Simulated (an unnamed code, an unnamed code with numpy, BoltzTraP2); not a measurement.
# Carriers in LuCuSe2 (invented, CuAu-ordered zincblende type), part 3 of 3

How do electrons and holes move in LuCuSe2 (invented, CuAu-ordered zincblende type)? Find the band edges, their curvature and the transport coefficients against doping.

unnamed code; DFT PBEsol, scalar-relativistic, plane waves, PAW.

So far, gap on the ground-state mesh (eV): step 2 (a first look on a coarse mesh) 0.582; step 3 (rough relaxation) 1.04; step 4 (relaxing the structure) 1.05; step 5 (tight relaxation) 1.05; step 9 (effective masses) 1.05.

## (10) Boltzmann transport at constant relaxation time

Boltzmann transport with one relaxation time: doping only moves the chemical potential, and τ drops out of the Seebeck and Hall coefficients.

This step: DFT PBEsol, scalar-relativistic, plane waves, PAW (unnamed code with numpy post-processing).

Numbers from this step:

```yaml
hole_density_of_states_mass_at_300_k: 2.08 m_e, all valleys
electron_density_of_states_mass_at_300_k: 0.23 m_e, all valleys; rough where light
gap_used: 1.054 eV
```

Rigid bands, constant relaxation time; rows that the mesh does not resolve are left out; y agrees with x. Transport, by row, the first 40 of 47 rows:

| T (K) | doping (cm^-3, + holes) | mu - E_VBM (eV) | S x (uV/K) | S z (uV/K) | sigma/tau x (1/(Ω m s)) | sigma/tau z (1/(Ω m s)) | kappa_e/tau x (W/(m K s)) | kappa_e/tau z (W/(m K s)) | S² sigma/tau x (W/(m K² s)) | S² sigma/tau z (W/(m K² s)) | R_H, B along z (cm³/C) | Lorenz number (1e-8 V²/K²) | conductivity mass (m_e) | minority/majority carriers | mean S with tau ~ 1/DOS (uV/K) |
| --- | --- | --- | --- | --- | --- | --- | --- | --- | --- | --- | --- | --- | --- | --- | --- |
| 300 | -1.00e21 | 1.63 | -40.5 | -53.5 | 3.36e19 | 4.85e19 | 2.55e14 | 3.51e14 | 5.52e10 | 1.39e11 | -0.00457 | 2.48 | 0.731 | 3.10e-29 | 24.2 |
| 300 | -3.00e20 | 1.523 | -35.3 | -51.4 | 1.85e19 | 2.06e19 | 1.51e14 | 1.80e14 | 2.31e10 | 5.43e10 | -0.0155 | 2.78 | 0.44 | 6.50e-27 | 58 |
| 300 | -1.00e20 | 1.345 | -33.5 | -41.5 | 9.26e18 | 8.32e18 | 6.61e13 | 6.01e13 | 1.04e10 | 1.43e10 | -0.0559 | 2.39 | 0.315 | 1.90e-23 | -10.7 |
| 300 | -3.00e19 | 1.194 | -69.7 | -77.8 | 3.46e18 | 2.63e18 | 2.30e13 | 1.79e13 | 1.68e10 | 1.59e10 | -0.203 | 2.23 | 0.266 | 2.20e-20 | -41.5 |
| 300 | -3.00e18 | 1.065 | -214 | -221 | 3.95e17 | 2.70e17 | 2.23e12 | 1.62e12 | 1.81e10 | 1.32e10 | -2.08 | 1.91 | 0.24 | 3.20e-17 | -170.8 |
| 300 | -1.00e18 | 1.031 | -302.8 | -309.8 | 1.33e17 | 9.01e16 | 7.34e11 | 5.27e11 | 1.22e10 | 8.65e9 | -6.24 | 1.86 | 0.237 | 3.60e-16 | -256.8 |
| 300 | -1.00e17 | 0.9685 | -498.4 | -505.4 | 1.34e16 | 9.02e15 | 7.28e10 | 5.21e10 | 3.33e9 | 2.30e9 | -62.4 | 1.84 | 0.236 | 4.00e-14 | -450.9 |
| 300 | 1.00e17 | 0.1712 | 786 | 782.2 | 2.44e15 | 1.96e15 | 1.37e10 | 1.10e10 | 1.51e9 | 1.20e9 | 56 | 1.87 | 1.23 | 4.10e-14 | 735.3 |
| 300 | 1.00e18 | 0.1116 | 587.7 | 583.8 | 2.44e16 | 1.96e16 | 1.37e11 | 1.10e11 | 8.44e9 | 6.69e9 | 5.6 | 1.87 | 1.23 | 4.10e-16 | 537 |
| 300 | 3.00e18 | 0.083 | 493.2 | 489.4 | 7.33e16 | 5.89e16 | 4.13e11 | 3.31e11 | 1.78e10 | 1.41e10 | 1.86 | 1.88 | 1.23 | 4.50e-17 | 442.6 |
| 300 | 1.00e19 | 0.051 | 390.1 | 386.5 | 2.44e17 | 1.96e17 | 1.38e12 | 1.11e12 | 3.72e10 | 2.93e10 | 0.557 | 1.88 | 1.23 | 3.90e-18 | 339.9 |
| 300 | 3.00e19 | 0.0201 | 297.4 | 294.1 | 7.33e17 | 5.86e17 | 4.20e12 | 3.35e12 | 6.49e10 | 5.07e10 | 0.184 | 1.91 | 1.24 | 4.00e-19 | 248.1 |
| 300 | 1.00e20 | -0.0192 | 200.7 | 198.3 | 2.44e18 | 1.93e18 | 1.45e13 | 1.15e13 | 9.81e10 | 7.59e10 | 0.0538 | 1.98 | 1.24 | 2.60e-20 | 154 |
| 300 | 3.00e20 | -0.0692 | 125.1 | 123.1 | 7.17e18 | 5.62e18 | 4.59e13 | 3.59e13 | 1.12e11 | 8.53e10 | 0.0175 | 2.13 | 1.27 | 1.20e-21 | 83.3 |
| 300 | 1.00e21 | -0.1604 | 68.3 | 69.8 | 2.25e19 | 1.72e19 | 1.58e14 | 1.27e14 | 1.05e11 | 8.39e10 | 0.00515 | 2.38 | 1.36 | 1.10e-23 | 22.2 |
| 600 | -1.00e21 | 1.61 | -80.8 | -100.6 | 3.31e19 | 4.69e19 | 5.46e14 | 7.38e14 | 2.16e11 | 4.75e11 | -0.00505 | 2.7 | 0.747 | 6.90e-15 | 75.3 |
| 600 | -3.00e20 | 1.478 | -71.6 | -100.5 | 1.70e19 | 1.91e19 | 3.01e14 | 3.71e14 | 8.70e10 | 1.93e11 | -0.0182 | 3.06 | 0.477 | 3.00e-13 | 37.1 |
| 600 | -1.00e20 | 1.324 | -74.4 | -94.1 | 8.67e18 | 7.96e18 | 1.28e14 | 1.34e14 | 4.80e10 | 7.06e10 | -0.0577 | 2.57 | 0.334 | 1.70e-11 | -21.9 |
| 600 | -3.00e19 | 1.174 | -128.9 | -144.9 | 3.22e18 | 2.57e18 | 3.98e13 | 3.58e13 | 5.36e10 | 5.39e10 | -0.203 | 2.14 | 0.281 | 1.10e-9 | -82.8 |
| 600 | -1.00e19 | 1.083 | -205.1 | -220 | 1.16e18 | 8.71e17 | 1.32e13 | 1.13e13 | 4.87e10 | 4.22e10 | -0.619 | 1.97 | 0.265 | 1.90e-8 | -156.3 |
| 600 | -3.00e18 | 1.007 | -301.5 | -315.8 | 3.58e17 | 2.63e17 | 3.91e12 | 3.30e12 | 3.25e10 | 2.62e10 | -2.07 | 1.89 | 0.259 | 2.70e-7 | -250.9 |
| 600 | -1.00e18 | 0.9461 | -393.9 | -408.1 | 1.20e17 | 8.79e16 | 1.30e12 | 1.09e12 | 1.86e10 | 1.46e10 | -6.22 | 1.87 | 0.258 | 2.60e-6 | -342.6 |
| 600 | -1.00e17 | 0.8252 | -591.2 | -605.3 | 1.21e16 | 8.80e15 | 1.31e11 | 1.10e11 | 4.22e9 | 3.22e9 | -62.3 | 1.89 | 0.257 | 2.70e-4 | -539.7 |
| 600 | 1.00e17 | 0.4003 | 884.5 | 883.5 | 2.30e15 | 1.81e15 | 3.72e10 | 2.87e10 | 1.80e9 | 1.41e9 | 51.8 | 2.68 | 1.32 | 2.70e-4 | 744.6 |
| 600 | 1.00e18 | 0.2812 | 689.2 | 688 | 2.29e16 | 1.80e16 | 2.79e11 | 2.18e11 | 1.09e10 | 8.54e9 | 5.24 | 2.02 | 1.32 | 2.70e-6 | 621 |
| 600 | 3.00e18 | 0.2242 | 594.7 | 593.5 | 6.87e16 | 5.41e16 | 8.33e11 | 6.54e11 | 2.43e10 | 1.91e10 | 1.75 | 2.02 | 1.32 | 3.00e-7 | 527.1 |
| 600 | 1.00e19 | 0.1614 | 491.2 | 490.1 | 2.29e17 | 1.80e17 | 2.78e12 | 2.18e12 | 5.52e10 | 4.33e10 | 0.524 | 2.02 | 1.33 | 2.70e-8 | 423.8 |
| 600 | 3.00e19 | 0.1032 | 397.5 | 396.5 | 6.85e17 | 5.39e17 | 8.35e12 | 6.55e12 | 1.08e11 | 8.48e10 | 0.174 | 2.03 | 1.33 | 2.90e-9 | 330 |
| 600 | 1.00e20 | 0.036 | 297.1 | 296.4 | 2.27e18 | 1.78e18 | 2.80e13 | 2.19e13 | 2.00e11 | 1.57e11 | 0.0519 | 2.06 | 1.34 | 2.40e-10 | 229.4 |
| 600 | 3.00e20 | -0.0342 | 211.7 | 211.6 | 6.67e18 | 5.22e18 | 8.50e13 | 6.59e13 | 2.99e11 | 2.34e11 | 0.017 | 2.12 | 1.37 | 2.00e-11 | 142.9 |
| 600 | 1.00e21 | -0.1346 | 135.8 | 136.8 | 2.06e19 | 1.62e19 | 2.80e14 | 2.09e14 | 3.81e11 | 3.03e11 | 0.00481 | 2.23 | 1.47 | 8.70e-13 | 60 |
| 900 | -1.00e21 | 1.575 | -115 | -139.7 | 3.20e19 | 4.52e19 | 8.15e14 | 1.09e15 | 4.23e11 | 8.82e11 | -0.00567 | 2.77 | 0.774 | 7.40e-10 | 66.8 |
| 900 | -3.00e20 | 1.422 | -115 | -153.3 | 1.52e19 | 1.75e19 | 4.29e14 | 5.36e14 | 2.02e11 | 4.12e11 | -0.0212 | 3.23 | 0.529 | 1.80e-8 | 13.7 |
| 900 | -1.00e20 | 1.276 | -129.7 | -165 | 7.42e18 | 7.14e18 | 1.84e14 | 2.17e14 | 1.25e11 | 1.94e11 | -0.0645 | 2.96 | 0.385 | 3.50e-7 | -45.7 |
| 900 | -3.00e19 | 1.13 | -189.7 | -219.8 | 2.76e18 | 2.36e18 | 5.81e13 | 6.41e13 | 9.94e10 | 1.14e11 | -0.215 | 2.54 | 0.322 | 7.70e-6 | -121.8 |
| 900 | -1.00e19 | 1.023 | -269.7 | -297.7 | 9.91e17 | 8.11e17 | 1.94e13 | 2.07e13 | 7.21e10 | 7.18e10 | -0.646 | 2.37 | 0.303 | 9.20e-5 | -204.7 |
| 900 | -3.00e18 | 0.9207 | -367.6 | -394.8 | 3.06e17 | 2.46e17 | 5.95e12 | 6.26e12 | 4.13e10 | 3.83e10 | -2.15 | 2.35 | 0.296 | 0.0011 | -303.6 |
| 900 | -1.00e18 | 0.8336 | -456.9 | -483.9 | 1.04e17 | 8.32e16 | 2.45e12 | 2.46e12 | 2.17e10 | 1.95e10 | -6.36 | 2.81 | 0.294 | 0.01 | -395.9 |
| 900 | -1.00e17 | 0.6921 | -498.1 | -526.4 | 1.84e16 | 1.46e16 | 3.24e12 | 2.66e12 | 4.56e9 | 4.05e9 | -33.2 | 19.8 | - | 0.4 | -547.5 |
| 900 | 1.00e17 | 0.62 | -156.3 | -185.9 | 1.01e16 | 8.01e15 | 5.45e12 | 4.40e12 | 2.47e8 | 2.77e8 | -40.4 | 60.2 | - | 0.4 | -606.4 |

Mean of the diagonal. The Seebeck coefficient by p-type doping:

| p-type doping (cm^-3) | 300 K (μV/K) | 600 K (μV/K) | 900 K (μV/K) |
| --- | --- | --- | --- |
| 1.0e17 | 785 | 884 | -166 |
| 1.0e18 | 586 | 689 | 674 |
| 3.0e18 | 492 | 594 | 653 |
| 1.0e19 | 389 | 491 | 558 |
| 3.0e19 | 296 | 397 | 465 |
| 1.0e20 | 200 | 297 | 363 |
| 3.0e20 | 124 | 212 | 274 |
| 1.0e21 | 68.8 | 136 | 186 |

The density of states has structure finer than the step of the table below, so its rows give means over 0.2 eV, whole bins alone (the curve runs from -1.5 to 2.54 eV). Peaks (eV: height): -1.18: 7.33, -0.82: 6.14, -0.62: 7.96, 2.28: 5.54.

The density of states by energy, zero at the valence-band maximum; means over each step:

energy (eV), density of states (states/eV/cell) and a bar:
```
     -1.4        6.9 ##############################
     -1.2        6.5 ############################
     -1.0        4.6 ####################
     -0.8        4.5 ####################
     -0.6        6.1 ###########################
     -0.4        4.1 ##################
     -0.2        1.5 #######
      0.0        0.2 #
      0.2        0.0 
      0.4        0.0 
      0.6        0.0 
      0.8        0.0 
      1.0        0.0 
      1.2        0.0 
      1.4        0.1 
      1.6        0.8 ###
      1.8        2.0 #########
      2.0        3.3 ###############
      2.2        4.8 #####################
      2.4        4.2 ##################
```

The hot, lightly doped rows show conduction by both carriers. Its onset is set by the gap, which a semilocal level does not get right.

Settings: bands on 14×14×10 points, 1386 star functions (5 a point), sums on 81×81×60; no shift of the gap.

The thermal density-of-states mass of electrons, 0.23 mₑ, agrees with 0.22 mₑ from the curvature and the valley count.

## (11) The same bands in BoltzTraP2

A public code on the same bands checks the own sums.

This step: DFT PBEsol, scalar-relativistic, plane waves, PAW; rigid bands, constant relaxation time (BoltzTraP2 26.3.1).

Command:

```sh
$ btp2 -vv -n 2 interpolate -m 5 -e -0.1 -E 0.1 boltztrap.boltztrap
$ btp2 -vv -n 2 integrate interpolation.bt2 250:800:250
```

Numbers of over 12 decimals in the logs are rounded to 6 here.

What it wrote:

```text
[... loader messages cut ...]
INFO    │ successfully loaded a VASP calculation
INFO    │ Fermi energy: 0.359517
INFO    │ Number of independent second-order linear response tensors: 2
INFO    │ Nvalence (before BANDANA) = 76.0
INFO    │ BANDANA output
INFO    │ 32 0.238767 0.269935 True
INFO    │ 33 0.274415 0.281744 True
INFO    │ 34 0.275155 0.294917 True
INFO    │ 35 0.276757 0.315789 True
INFO    │ 36 0.281840 0.340147 True
INFO    │ 37 0.296656 0.340147 True
INFO    │ 38 0.378884 0.440718 True
INFO    │ 39 0.401548 0.465198 True
INFO    │ 40 0.402894 0.474208 True
INFO    │ 41 0.459100 0.504135 True
INFO    │ Nvalence (after BANDANA chops off low and high lying bands) = 12.0
INFO    │ there are 216 irreducible k points in the input
INFO    │ 1080 irreducible k points have been requested
INFO    │ 16 unique rotations
INFO    │ 17280 total k points in the sphere
INFO    │ 1309 irreducible k points have been generated
INFO    │ the interpolation took 0.122 s
INFO    │ about to save the results to <dir>
INFO    │ saving the results took 0.0599 s
INFO    │ successfully loaded a BT2 calculation
INFO    │ Fermi energy: 0.359517
INFO    │ sucessfully loaded interpolation.bt2
INFO    │ rebuilding the bands took 0.198 s
INFO    │ computing the DOS took 0.0926 s
INFO    │ smoothing the DOS took 0.000551 s
INFO    │ Temperatures: [250. 500. 750.]
INFO    │ Fermi level from DFT: 0.359517
INFO    │ Refined Fermi level: 0.359616
INFO    │ Intrinsic chemical potential for each T: [0.35961598 0.35961598 0.35961598]
INFO    │ Chemical potentials: [0.26066876 0.26106455 0.26146034 0.26185613 0.26225192 0.2626477
INFO    │  ...
INFO    │ computing the FD moments took 0.0997 s
INFO    │ trace output file: interpolation.trace
INFO    │ conductivity/seebeck output file: interpolation.condtens
INFO    │ Hall coefficient output file: interpolation.halltens
INFO    │ JSON output file: interpolation.btj
```

It took 2.8 s on 2 threads of AMD EPYC 9R45, shared host; peak memory 0.79 GiB; 3.1 s of CPU time.

Resolved: 1.6 or more steps of the interpolation mesh to the thermal or Fermi wavevector, and some 400 points in the thermal shell; interpolated between the rows of .condtens and .halltens to the stated doping; y agrees with x. Transport, by row:

| T (K) | doping (cm^-3, + holes) | mu - E_VBM (eV) | S x (uV/K) | S z (uV/K) | sigma/tau x (1/(Ω m s)) | sigma/tau z (1/(Ω m s)) | kappa_e/tau x (W/(m K s)) | kappa_e/tau z (W/(m K s)) | R_H xyz, B along z (cm³/C) | resolved by the mesh |
| --- | --- | --- | --- | --- | --- | --- | --- | --- | --- | --- |
| 250 | -1.00e21 | 1.632 | -31.5 | -38.7 | 3.29e19 | 4.79e19 | 2.18e14 | 3.10e14 | -0.00489 | yes |
| 250 | -3.00e20 | 1.53 | -35.1 | -44.3 | 1.82e19 | 1.91e19 | 1.27e14 | 1.60e14 | -0.015 | no |
| 250 | -1.00e20 | 1.347 | -21.9 | -62.1 | 9.14e18 | 7.35e18 | 5.90e13 | 5.39e13 | -0.0572 | no |
| 250 | -3.00e19 | 1.197 | -65.9 | -61 | 3.76e18 | 2.57e18 | 1.67e13 | 1.61e13 | -0.188 | no |
| 250 | -1.00e19 | 1.12 | -95.2 | -124.1 | 1.28e18 | 8.53e17 | 7.18e12 | 4.57e12 | -0.612 | no |
| 250 | -1.00e18 | 1.044 | -291.1 | -285 | 1.42e17 | 8.88e16 | 4.90e11 | 4.49e11 | -5.95 | no |
| 250 | 1.00e18 | 0.0879 | 560 | 557.9 | 2.48e16 | 1.95e16 | 1.17e11 | 9.34e10 | 5.86 | yes |
| 250 | 1.00e19 | 0.0371 | 363.3 | 361.5 | 2.48e17 | 1.94e17 | 1.18e12 | 9.37e11 | 0.58 | yes |
| 250 | 3.00e19 | 0.0106 | 272.1 | 270.8 | 7.42e17 | 5.80e17 | 3.56e12 | 2.82e12 | 0.189 | yes |
| 250 | 1.00e20 | -0.0246 | 178.2 | 178.3 | 2.47e18 | 1.92e18 | 1.21e13 | 9.53e12 | 0.0534 | no |
| 250 | 3.00e20 | -0.0718 | 105.4 | 105.4 | 7.18e18 | 5.63e18 | 3.93e13 | 2.99e13 | 0.0174 | no |
| 250 | 1.00e21 | -0.1631 | 57.4 | 58 | 2.26e19 | 1.72e19 | 1.33e14 | 1.06e14 | 0.00521 | yes |
| 500 | -1.00e21 | 1.618 | -67.9 | -84.7 | 3.33e19 | 4.77e19 | 4.47e14 | 6.07e14 | -0.00492 | yes |
| 500 | -3.00e20 | 1.494 | -57.7 | -83.5 | 1.75e19 | 1.95e19 | 2.55e14 | 3.12e14 | -0.0175 | yes |
| 500 | -1.00e20 | 1.335 | -60.5 | -77.6 | 9.00e18 | 8.06e18 | 1.08e14 | 1.08e14 | -0.056 | no |
| 500 | -3.00e19 | 1.184 | -109.7 | -124.4 | 3.32e18 | 2.59e18 | 3.41e13 | 2.88e13 | -0.202 | no |
| 500 | -1.00e19 | 1.097 | -180.4 | -197.7 | 1.20e18 | 8.67e17 | 1.17e13 | 8.99e12 | -0.616 | no |
| 500 | -1.00e18 | 0.9788 | -367.2 | -383.9 | 1.27e17 | 8.69e16 | 1.11e12 | 8.68e11 | -6.09 | no |
| 500 | 1.00e18 | 0.2216 | 658.5 | 658.8 | 2.36e16 | 1.84e16 | 2.33e11 | 1.85e11 | 5.36 | yes |
| 500 | 1.00e19 | 0.1216 | 460.8 | 461 | 2.36e17 | 1.84e17 | 2.34e12 | 1.85e12 | 0.535 | yes |
| 500 | 3.00e19 | 0.0725 | 367.4 | 367.7 | 7.06e17 | 5.50e17 | 7.06e12 | 5.57e12 | 0.178 | yes |
| 500 | 1.00e20 | 0.0147 | 267.8 | 268.4 | 2.34e18 | 1.82e18 | 2.38e13 | 1.88e13 | 0.0527 | yes |
| 500 | 3.00e20 | -0.0485 | 184.7 | 185.5 | 6.85e18 | 5.34e18 | 7.31e13 | 5.77e13 | 0.0173 | yes |
| 500 | 1.00e21 | -0.145 | 114.6 | 117.6 | 2.12e19 | 1.66e19 | 2.44e14 | 1.92e14 | 0.00495 | yes |
| 750 | -1.00e21 | 1.594 | -98.4 | -120.8 | 3.26e19 | 4.62e19 | 6.88e14 | 9.25e14 | -0.00537 | yes |
| 750 | -3.00e20 | 1.451 | -92 | -126.4 | 1.62e19 | 1.84e19 | 3.71e14 | 4.61e14 | -0.0197 | yes |
| 750 | -1.00e20 | 1.304 | -101.5 | -129 | 8.11e18 | 7.59e18 | 1.58e14 | 1.78e14 | -0.0603 | no |
| 750 | -3.00e19 | 1.157 | -157.9 | -181.1 | 3.02e18 | 2.48e18 | 4.92e13 | 4.87e13 | -0.207 | no |
| 750 | -1.00e19 | 1.057 | -235.8 | -259 | 1.09e18 | 8.43e17 | 1.63e13 | 1.53e13 | -0.623 | yes |
| 750 | -1.00e18 | 0.8944 | -425.9 | -449.1 | 1.14e17 | 8.49e16 | 1.63e12 | 1.49e12 | -6.22 | yes |
| 750 | 1.00e18 | 0.3781 | 722.9 | 721.8 | 2.18e16 | 1.70e16 | 4.34e11 | 3.17e11 | 5.01 | yes |
| 750 | 1.00e19 | 0.2288 | 528.3 | 526.9 | 2.17e17 | 1.69e17 | 3.36e12 | 2.43e12 | 0.508 | yes |
| 750 | 3.00e19 | 0.1566 | 434.5 | 433 | 6.50e17 | 5.07e17 | 1.01e13 | 7.26e12 | 0.169 | yes |
| 750 | 1.00e20 | 0.0748 | 333.4 | 331.9 | 2.15e18 | 1.68e18 | 3.35e13 | 2.41e13 | 0.0504 | yes |
| 750 | 3.00e20 | -0.0069 | 246.2 | 244.3 | 6.31e18 | 4.92e18 | 1.00e14 | 7.11e13 | 0.0165 | yes |
| 750 | 1.00e21 | -0.1158 | 164.6 | 161 | 1.96e19 | 1.54e19 | 3.20e14 | 2.16e14 | 0.00461 | yes |

## (12) Results

```yaml
gap: 1.054 eV, indirect
valence_band_maximum: Z
conduction_band_minimum: Γ
electron_masses_m: 0.192, 0.192, 0.295
hole_masses_along_100_from_the_top_branch_down_m: 2.59, 0.568
hole_masses_along_001_from_the_top_branch_down_m: 1.34, 1.34
seebeck_coefficient_at_300_k_p_type_1e19_cm_minus3_x_y_z: 390, 390, 386 µV/K
```

LuCuSe2 (invented, CuAu-ordered zincblende type) has an indirect gap of 1.05 eV at this level, from Z to Γ, with conductivity masses of 0.22 mₑ (from the curvature) for electrons and 1.2 mₑ (thermal average) for holes. The conduction valley is anisotropic: its heaviest mass is 1.5 times its lightest. The valence top is 2-fold degenerate, so holes have several branches whose masses depend on direction. At 1e20 cm⁻³ and 300 K the power factor over τ is larger for holes, by a factor of 7.8; equal relaxation times are assumed, which favours heavy bands. At low doping and high temperature, carriers excited across this gap cut the Seebeck coefficient and raise the Lorenz number. Between 1e17 and 1e18 cm⁻³ the Seebeck coefficient of holes falls by 198 µV/K, the (k/e) ln 10 = 198 µV/K a decade of a non-degenerate gas. The Lorenz number goes from 1.87 there (1.86 for one parabolic band at constant τ) to 2.38 at 1e21 cm⁻³, near the degenerate limit of 2.44, in 1e-8 V²/K². Semilocal functionals usually give gaps that are too small, and light masses that are too light along with them. Spin–orbit coupling is left out, which can shift and split bands of the heavier elements. The structure was built on a prototype and is not known to exist; its stability against other structures was not tested.

[Launcher and loader lines and one remark on files are left out of these logs.]

[Logs are printed without paths, hosts, clocks, repeated set-up lines and the standing remarks that a program may print on its own settings, such as how far it seeks lower states.]

[Hosts, paths, dates, database ids (printed as entryN), source tags and the programs' standing remarks are cut or masked in the printed files.]
